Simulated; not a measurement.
# Glassy 58SiO2-11Na2O-13BaO-18CaO (mol %) (102 atoms) in motion, part 2 of 2

Wanted: a short trajectory of glassy 58SiO2-11Na2O-13BaO-18CaO (mol %) (102 atoms) with its pair distributions.

Kohn-Sham DFT, PBE, PAW (set soft_2), plane waves.

The cell: 22 Si, 8 Na, 5 Ba, 7 Ca and 60 O. The quench rate of 50 K/ps is orders of magnitude faster than experiment. The network of bonds at the start is that of the classical potential that made the cell. Sampling is at Γ alone, for a cell whose shortest periodic width is 11 Å. The levels lack spin–orbit coupling.

So far, density (g/cm³): step 4 (local order late in the run) 3.06.

## 5. Single point at the last frame

The last frame is solved again with fuller output, to read the electronic structure of a thermally displaced geometry.

Input file input.yaml:

```yaml
crystal:
  lattice:
    - [11.39575, 0.0, 0.0]
    - [0.0, 11.39575, 0.0]
    - [0.0, 0.0, 11.39575]
  atoms:
    - { symbol: Si, position: [0.44917, 0.55169, 0.95364] }
    - { symbol: Si, position: [0.64997, 0.93191, 0.35361] }
    - { symbol: Si, position: [0.79684, 0.12419, 0.49393] }
    - { symbol: Si, position: [0.22799, 0.62991, 0.6508] }
    - { symbol: Si, position: [0.77911, 0.02603, 0.89172] }
    - { symbol: Si, position: [0.62666, 0.24287, 0.17184] }
    - { symbol: Si, position: [0.26362, 0.49105, 0.41555] }
    - { symbol: Si, position: [0.92861, 0.83202, 0.80211] }
    - { symbol: Si, position: [0.60139, 0.49639, 0.18259] }
    - { symbol: Si, position: [0.38216, 0.81347, 0.0621] }
    - { symbol: Si, position: [0.86563, 0.7614, 0.04588] }
    - { symbol: Si, position: [0.64245, 0.18685, 0.70986] }
    - { symbol: Si, position: [0.97256, 0.686, 0.559] }
    - { symbol: Si, position: [0.64946, 0.90573, 0.08398] }
    - { symbol: Si, position: [0.18367, 0.53856, 0.90786] }
    - { symbol: Si, position: [0.37809, 0.10308, 0.78178] }
    - { symbol: Si, position: [0.35119, 0.73089, 0.33942] }
    - { symbol: Si, position: [0.16482, 0.09645, 0.33467] }
    - { symbol: Si, position: [0.58608, 0.73784, 0.51247] }
    - { symbol: Si, position: [0.85135, 0.48792, 0.12668] }
    - { symbol: Si, position: [0.0126, 0.32025, 0.97342] }
    - { symbol: Si, position: [0.44446, 0.09524, 0.34026] }
    - { symbol: Na, position: [0.014, 0.91579, 0.43518] }
    - { symbol: Na, position: [0.49062, 0.80348, 0.78318] }
    - { symbol: Na, position: [0.03335, 0.42867, 0.70537] }
    - { symbol: Na, position: [0.27109, 0.33299, 0.79708] }
    - { symbol: Na, position: [0.85045, 0.01159, 0.19525] }
    - { symbol: Na, position: [0.79094, 0.88039, 0.60316] }
    - { symbol: Na, position: [0.48356, 0.06613, 0.96728] }
    - { symbol: Na, position: [0.69321, 0.63637, 0.69263] }
    - { symbol: Ba, position: [0.0285, 0.11336, 0.70006] }
    - { symbol: Ba, position: [0.33146, 0.9138, 0.5587] }
    - { symbol: Ba, position: [0.30932, 0.30758, 0.13209] }
    - { symbol: Ba, position: [0.57241, 0.38272, 0.48915] }
    - { symbol: Ba, position: [0.12204, 0.68951, 0.23263] }
    - { symbol: Ca, position: [0.09008, 0.01583, 0.05672] }
    - { symbol: Ca, position: [0.25458, 0.2398, 0.50848] }
    - { symbol: Ca, position: [0.65948, 0.35915, 0.90599] }
    - { symbol: Ca, position: [0.9806, 0.40251, 0.46534] }
    - { symbol: Ca, position: [0.94738, 0.24863, 0.25358] }
    - { symbol: Ca, position: [0.80064, 0.61944, 0.37648] }
    - { symbol: Ca, position: [0.23327, 0.80725, 0.86009] }
    - { symbol: O, position: [0.59291, 0.81607, 0.63708] }
    - { symbol: O, position: [0.86765, 0.44957, 0.26179] }
    - { symbol: O, position: [0.93517, 0.74265, 0.44408] }
    - { symbol: O, position: [0.7089, 0.46992, 0.07314] }
    - { symbol: O, position: [0.9099, 0.05278, 0.55084] }
    - { symbol: O, position: [0.17506, 0.03609, 0.46421] }
    - { symbol: O, position: [0.05622, 0.89828, 0.79568] }
    - { symbol: O, position: [0.233, 0.78678, 0.39705] }
    - { symbol: O, position: [0.33033, 0.58877, 0.33002] }
    - { symbol: O, position: [0.90128, 0.73772, 0.68375] }
    - { symbol: O, position: [0.65984, 0.32363, 0.71551] }
    - { symbol: O, position: [0.10977, 0.71375, 0.59332] }
    - { symbol: O, position: [0.75697, 0.20993, 0.19164] }
    - { symbol: O, position: [0.13992, 0.48967, 0.34226] }
    - { symbol: O, position: [0.12056, 0.41675, 0.92696] }
    - { symbol: O, position: [0.67482, 0.80665, 0.41501] }
    - { symbol: O, position: [0.97398, 0.26279, 0.85373] }
    - { symbol: O, position: [0.62826, 0.59949, 0.2759] }
    - { symbol: O, position: [0.42753, 0.6997, 0.97186] }
    - { symbol: O, position: [0.36224, 0.76997, 0.20011] }
    - { symbol: O, position: [0.90508, 0.73254, 0.90692] }
    - { symbol: O, position: [0.3428, 0.17176, 0.89966] }
    - { symbol: O, position: [0.90346, 0.03769, 0.96328] }
    - { symbol: O, position: [0.59884, 0.37839, 0.2529] }
    - { symbol: O, position: [0.45783, 0.76399, 0.43479] }
    - { symbol: O, position: [0.95975, 0.82805, 0.12335] }
    - { symbol: O, position: [0.68174, 0.11873, 0.58828] }
    - { symbol: O, position: [0.88953, 0.62467, 0.09435] }
    - { symbol: O, position: [0.66708, 0.01084, 0.99398] }
    - { symbol: O, position: [0.90883, 0.55486, 0.55812] }
    - { symbol: O, position: [0.08168, 0.03137, 0.24483] }
    - { symbol: O, position: [0.48421, 0.51429, 0.09751] }
    - { symbol: O, position: [0.81145, 0.91681, 0.8049] }
    - { symbol: O, position: [0.50698, 0.87643, 0.07614] }
    - { symbol: O, position: [0.31779, 0.48046, 0.94248] }
    - { symbol: O, position: [0.6266, 0.60266, 0.52093] }
    [... 18 atom lines left out ...]
    - { symbol: O, position: [0.0836, 0.23353, 0.06548] }
    - { symbol: O, position: [0.14791, 0.65108, 0.98775] }
    - { symbol: O, position: [0.11311, 0.33492, 0.57338] }
    - { symbol: O, position: [0.27857, 0.89441, 0.0218] }
    - { symbol: O, position: [0.69318, 0.9327, 0.21504] }
    - { symbol: O, position: [0.73227, 0.80063, 0.03078] }
kpoints:
  mp_grid: { grid: [1, 1, 1] }
hamiltonian:
  xc: pbe
scf:
  occupations: { method: fixed }
output:
  forces: true
  stress: true
  populations: intrinsic
  dos:
    method: { smearing: { sigma: 0.1 } }
    de: 0.1
    projected: { site_lists: { Ba: [Ba], Ca: [Ca], Na: [Na], O: [O], Si: [Si] } }
  eigenvalues: true
  write_density: true
  write_potential: true
  volumetric_format: npy
```

Launch:

```console
$ dft run input.yaml --threads 4 --pin off --max-ram 8192MiB --backend cpu --events-out ev --progress --plain --runs-dir out
```

Wall time 30 s (4 threads of Arm Neoverse V2, shared host); peak memory 2.1 GiB.

Read from the output:

```
free energy                                      : -102507.1877 eV
free energy per atom                             : -1004.9724 eV/atom
SCF cycles                                       : 10
pressure                                         : 1.749 GPa
r.m.s. force component                           : 1.18 eV/Å
longest force                                    : 5.378 eV/Å
Fermi energy                                     : 5.275 eV
gap (highest filled to lowest empty level) : 2.77 eV
```

Neighbours are counted within 2.16 Å (O-Si), 3.02 Å (O-Na), 3.22 Å (O-Ca), 3.58 Å (O-Ba), the cutoffs taken from the dynamics.

Length of the force by element and coordination:

```
element  coordination  atoms  mean length of the force (eV/Å)  spread  least   most
     Ba           all      5                             1.30   0.787  0.423   2.57
     Ba             8      3                             1.67   0.790  0.644   2.57
     Ba            10      2                            0.754   0.331  0.423   1.09
     Ca           all      7                             1.22   0.428  0.276   1.58
     Ca             5      2                            0.635   0.359  0.276  0.995
     Ca             6      2                             1.54  0.0376   1.50   1.58
     Ca             7      3                             1.39   0.121   1.22   1.48
     Na           all      8                             1.10   0.324  0.623   1.52
     Na             4      2                             1.13   0.292  0.840   1.43
     Na             5      3                            0.983   0.387  0.623   1.52
     Na             6      2                             1.27   0.236   1.04   1.51
     Na             7      1                             1.04       0   1.04   1.04
      O           all     60                             1.68   0.793  0.378   4.22
      O             2      3                             2.28   0.835   1.50   3.44
      O             3     26                             1.78   0.763  0.378   4.22
      O             4     22                             1.29   0.487  0.388   2.54
      O             5      9                             2.17   0.973   1.15   4.06
     Si           all     22                             2.70    1.06  0.929   5.38
```

Intrinsic-atomic-orbital charges by element and coordination:

| element | coordination | atoms | mean charge (e) | spread | least | most |
| --- | --- | --- | --- | --- | --- | --- |
| Ba | all | 5 | 1.85 | 0.0125 | 1.84 | 1.86 |
| Ba | 8 | 3 | 1.85 | 0.0116 | 1.84 | 1.86 |
| Ba | 10 | 2 | 1.85 | 0.0132 | 1.84 | 1.86 |
| Ca | all | 7 | 1.75 | 0.0204 | 1.72 | 1.79 |
| Ca | 5 | 2 | 1.77 | 0.0269 | 1.74 | 1.79 |
| Ca | 6 | 2 | 1.74 | 0.0188 | 1.72 | 1.76 |
| Ca | 7 | 3 | 1.75 | 0.0064 | 1.74 | 1.75 |
| Na | all | 8 | 0.782 | 0.0175 | 0.761 | 0.810 |
| Na | 4 | 2 | 0.792 | 0.0184 | 0.773 | 0.810 |
| Na | 5 | 3 | 0.773 | 0.0138 | 0.761 | 0.792 |
| Na | 6 | 2 | 0.781 | 0.0181 | 0.763 | 0.800 |
| Na | 7 | 1 | 0.792 | 0 | 0.792 | 0.792 |
| O | all | 60 | -1.05 | 0.139 | -1.62 | -0.874 |
| O | 2 | 3 | -0.882 | 0.0077 | -0.892 | -0.874 |
| O | 3 | 26 | -0.989 | 0.0966 | -1.18 | -0.878 |
| O | 4 | 22 | -1.11 | 0.155 | -1.62 | -0.901 |
| O | 5 | 9 | -1.12 | 0.102 | -1.22 | -0.925 |
| Si | all | 22 | 1.59 | 0.0589 | 1.49 | 1.72 |

States in the cell by windows of 1 eV, zero at the Fermi level; the larger projections on atomic orbitals stand beside the total:

```
from (eV)  to (eV)  total   O p  Si p  Ba p
      -14      -13    0.3   0.0   0.0   0.0
      -13      -12    0.4   0.0   0.0   0.4
      -12      -11   16.8   0.7   0.1  15.8
      -11      -10   17.7   4.1   0.4  11.6
      -10       -9    8.7   5.7   0.7   0.1
       -9       -8   10.8   7.4   1.1   0.1
       -8       -7   18.0  13.1   2.8   0.1
       -7       -6   17.3  12.9   2.8   0.0
       -6       -5   31.2  24.6   3.3   0.1
       -5       -4   51.9  42.8   4.2   0.2
       -4       -3   65.2  57.9   2.8   0.3
       -3       -2   71.3  65.9   1.7   0.3
       -2       -1   57.0  53.4   1.0   0.3
       -1        0   22.0  20.7   0.3   0.1
        0        1    1.5   1.4   0.0   0.0
        1        2    0.0   0.0   0.0   0.0
        2        3    2.0   0.1   0.0   0.0
        3        4    0.1   0.0   0.0   0.0
        4        5   26.2   2.1   2.4   0.0
```

With fixed occupations the program's Fermi level is the highest filled level; weight inside the gap is the broadening of levels at its edges.

Between -26 and -14 eV lie 217 more states.

The stored curve holds about 607 of the 640 electrons; the rest, give or take the few that broadening carries across the Fermi level, lie in deeper levels below its range.

The levels nearest the highest filled one (over half full), pooled over k-points and spins:

```csv
level less the highest filled one (eV),occupation
-0.752,2
-0.450,2
-0.409,2
-0.282,2
-0.211,2
0,2
2.77,0
4.06,0
4.13,0
4.25,0
4.30,0
4.37,0
```

Valence density in the ac plane at fractional y = 0.026, with atoms of Si and Na and Ca and O within 0.2 Å of it. It is the smooth field of the valence electrons, not physical close to the nuclei.

Ten steps, logarithmic in the rise over the least value, from '_' (0 e/Å³) to '@' (13 e/Å³), each cell a mean:
```
....::--::________________..++%%##--::==**####++--::--++%%%%**--
..________________________..==**++::..::--====--::::--++####++--
____________________....::::......______....::::....::--==--::..
__________________..::--====--..__________....::::::::::....____
......____________..::==++++==::..__________..::::::::....______
::::::..__________..::--====--..______________........______..::
------::________......::::::....____________________________..--
--==--::________............______________________________....::
::::::..________........__________________......______..::::::::
....____________....::....______________....::........--++**++--
..____....::::......::::..______________............::==####**==
..__..::==****==::........__________________........::==++**++--
____..--**%%%%**--................________....------::::::--::..
____..--++####++::..______..::::--::......::==**##**--....______
____..::--====--..........::--==++==--::..--++##%%##==::________
__..::::::::::::::::::::::::--++++++--::..::==**##**--..________
::==++++==--::::::--==--::::::------::......::::::::..__________
--**%%%%**--::..::------::..........____............--==::..__..
--**####++--..__....::..________________....::....--%%@@##--....
..--====--..____________________________..........==%%@@%%==____
..::--==--..______________________________....____..==++==..____
::++####**--..________________________....::....________________
--**%%%%##==..______________________..::==++==::..____..::::::..
::++**##++--________________--++==::..==**%%##==::..::==++**==::
```
Columns run along a (11.4 Å), rows up along c (11.4 Å). Atoms in or near the plane, at fractional coordinates: Si at (0.78, 0.89), Na at (0.85, 0.20), Ca at (0.09, 0.06), O at (0.18, 0.46), O at (0.90, 0.96), O at (0.67, 0.99), O at (0.08, 0.24), O at (0.76, 0.39).

Electrostatic potential energy in the ac plane at fractional y = 0.026, with atoms of Si and Na and Ca and O within 0.2 Å of it. With pseudopotentials it is smooth inside the atoms' cores, unlike the true potential.

Ten even steps from '_' (-38 eV) to '@' (11 eV), each cell a mean:
```
@@%%##**##%%@@@@@@@@@@@@@@%%++..::##%%%%--__..******##==____--%%
@@@@@@%%%%@@@@@@@@@@@@@@@@%%##++++%%@@@@%%##**--____::++::::++@@
@@@@@@@@@@@@@@@@@@@@@@@@@@@@@@%%%%@@@@@@@@%%##..______++%%%%@@@@
@@@@@@@@@@@@@@@@@@@@@@%%##%%@@@@@@@@@@@@@@@@%%==....--##%%@@@@@@
@@@@@@@@@@@@@@@@@@@@%%##==++%%@@@@@@@@@@@@@@@@%%######%%@@@@@@@@
####%%%%@@@@@@@@@@@@%%##**##%%@@@@@@@@@@@@@@@@@@@@@@@@@@@@@@%%%%
++++**%%%%@@@@@@@@@@@@%%%%%%@@@@@@@@@@@@@@@@@@@@@@@@@@@@@@@@%%##
++++**%%%%@@@@@@@@@@@@@@@@@@@@@@@@@@@@@@@@@@@@@@@@@@@@@@@@@@%%##
####%%%%@@@@@@@@@@@@@@@@@@@@@@@@@@@@@@@@@@@@@@@@@@@@@@@@@@@@@@%%
@@@@@@@@@@@@@@@@@@%%%%%%%%@@@@@@@@@@@@@@@@@@@@@@@@@@@@@@**++##@@
@@@@@@@@@@@@@@@@@@%%%%%%%%@@@@@@@@@@@@@@@@@@@@@@@@%%@@##::__--%%
@@@@@@@@##==++%%@@%%%%%%%%@@@@@@@@@@@@@@@@@@@@@@%%%%%%%%++==**@@
@@@@@@@@--____++@@@@@@@@@@@@@@@@@@@@@@@@@@@@@@%%%%%%%%@@@@@@@@@@
@@@@@@@@++::::##@@@@@@@@@@%%%%@@@@@@@@@@@@@@%%==::==%%@@@@@@@@@@
@@@@@@%%%%####%%@@@@@@@@%%##****++##%%%%%%%%**____..##@@@@@@@@@@
@@@@@@%%**++**%%@@@@@@%%##++==++++**%%%%######==::++%%@@@@@@@@@@
@@%%**++******%%@@%%%%%%%%******%%%%@@%%%%%%%%@@@@@@@@@@@@@@@@@@
@@==____==%%%%@@@@@@@@@@@@%%%%%%@@@@@@@@@@@@@@@@@@%%##**##%%@@@@
@@==....++@@@@@@@@@@@@@@@@@@@@@@@@@@@@@@@@@@@@@@%%##::__::##%%@@
@@%%####%%@@@@@@@@@@@@@@@@@@@@@@@@@@@@@@@@@@@@@@%%**..__..**%%@@
%%##****##%%@@@@@@@@@@@@@@@@@@@@@@@@@@@@@@@@@@@@@@%%**++**%%%%@@
##--____::**%%@@@@@@@@@@@@@@@@@@@@@@@@@@@@@@@@@@@@@@@@@@@@@@@@%%
**..______++%%@@@@@@@@@@@@@@@@%%%%@@@@@@##**##@@@@@@@@@@@@@@@@%%
##==..__::**%%@@@@@@@@@@@@%%##****%%@@%%::__..##@@@@@@%%++++##@@
```
Columns run along a (11.4 Å; values clipped at the 3rd and 97th percentile), rows up along c (11.4 Å). Atoms in or near the plane, at fractional coordinates: Si at (0.78, 0.89), Na at (0.85, 0.20), Ca at (0.09, 0.06), O at (0.18, 0.46), O at (0.90, 0.96), O at (0.67, 0.99), O at (0.08, 0.24), O at (0.76, 0.39).

Mean intrinsic-atomic-orbital charges: Ba +1.85, Ca +1.75, Na +0.78, O -1.05, Si +1.59 e.

The surroundings of Na28, which has 7 bonded neighbours where the commonest count for Na is 5, nearest first, numbered as they follow in the input and with coordinates relative to it.

```
atom      x      y      z  distance (Å)  bonds  intrinsic-atomic-orbital charge (e)     Fx     Fy  Fz (eV/Å)
Na28   0.00   0.00   0.00          0.00      7                                 0.79  -0.70   0.69      -0.36
 O52   1.26  -1.63   0.92          2.25      4                                -0.94   0.30   1.63       0.07
 O75   0.23   0.42   2.30          2.35      4                                -0.92  -0.91  -0.31      -1.52
 O43  -2.26  -0.73   0.39          2.40      5                                -1.08   0.51  -1.72      -2.77
 O47   1.36   1.96  -0.60          2.46      4                                -1.19  -2.04  -0.04      -1.51
 O58  -1.32  -0.84  -2.14          2.66      4                                -0.93   0.87   0.03       0.30
 Si8   1.57  -0.55   2.27          2.81      4                                 1.59   1.13  -2.28       0.25
 O45   1.64  -1.57  -1.81          2.91      5                                -1.16  -0.67   2.30      -3.27
```

The column of bonds counts only the pairs O-Si within 2.16 Å, O-Na within 3.02 Å, O-Ca within 3.22 Å, O-Ba within 3.58 Å; other neighbours, such as metal atoms beside each other in a compound, aren't counted, and periodic images can show an atom twice.

## 6. Outcome

| Item | Value |
| --- | --- |
| mean temperature, second half | 845.3 K |
| temperature swing, second half | 39.88 K |
| free energy per atom | -1004.9724 eV/atom |
| pressure | 1.749 GPa |
| r.m.s. force component | 1.18 eV/Å |
| gap (highest filled to lowest empty level) | 2.77 eV |
| wall time of the 3 DFT runs | 39 min |

Over the second half of 200 fs the temperature averages 845 K with swings of 40 K r.m.s. The count of bonds goes from 216 in the first frame to 217 in the last, by one set of cutoffs: 11 pairs passed out of them and 12 came within. The run spans 0.20 ps, too short for its means to be equilibrium values. By these cutoffs 60 % of Ba atoms have 8, 43 % of Ca atoms have 7, 38 % of Na atoms have 5 and 43 % of O atoms have 3 bonded neighbours. 48 % of the oxygens bridge two formers (Si) and 50 % are non-bridging; 2 % join none. The highest filled and lowest empty levels differ by 2.77 eV (at Γ alone); a semilocal functional tends to put such gaps too low. In a disordered cell it changes from sample to sample, and tail or defect levels can set it.

What to keep in mind: The starting topology of bonds comes from the classical model; in DFT 11 of its 216 bonded pairs passed out of the cutoffs and 12 came within them. The stress is far from hydrostatic: its diagonal is -0.5, 3.2, 2.5 GPa, compression counted positive. The pressure of 1.7 GPa is that of one thermal frame at a volume set beforehand, without the kinetic term.

[Logs are printed without paths, hosts, clocks, repeated set-up lines and the standing remarks that a program may print on its own settings, such as how far it seeks lower states.]

[Hosts, paths, dates, database ids (printed as entryN), source tags and the programs' standing remarks are cut or masked in the printed files.]
